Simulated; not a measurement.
```json
{"subject": "Stretching the linear Pd chain, moments started antiparallel", "lattice_ang": [[7.5, 0.0, 0.0], [0.0, 7.5, 0.0], [0.0, 0.0, 4.8303]], "atoms": [["Pd", 0.5, 0.5, 0.0], ["Pd", 0.5, 0.5, 0.5]], "method": "DFT PBE, plane waves, PAW; relaxation of a chain's period (and 1 further level or step)", "program": "unnamed code", "settings_of_one_run": "cutoff 420 eV, 1×1×16 k-mesh, Fermi-Dirac occupations, smearing width 0.05 eV, collinear spin, starting moments 0.6 -0.6 μB", "cost": "11 runs, 7.1 min in all on 4 threads of Arm Neoverse V1, shared host (the runs of this entry)", "notes": "Values taken over the cell’s volume include its vacuum. The program’s warnings: seeded moment not kept. No search over magnetic orders was made; another may lie lower.", "results": {"relaxed_cell_length": "4.830 Å", "conductance_at_period_x_0p88": "4.00 G₀", "conductance_at_period_x_1p0": "4.00 G₀", "conductance_at_period_x_1p13": "3.70 G₀", "conductance_at_period_x_1p3": "0.105 G₀", "absolute_moment_at_period_x_0p88": "0 μB", "absolute_moment_at_period_x_1p0": "0 μB", "absolute_moment_at_period_x_1p3": "0.927 μB"}}
```

[Logs are printed without paths, hosts, clocks, repeated set-up lines and the standing remarks that a program may print on its own settings, such as how far it seeks lower states.]

[Hosts, paths, dates, database ids (printed as entryN), source tags and the programs' standing remarks are cut or masked in the printed files.]
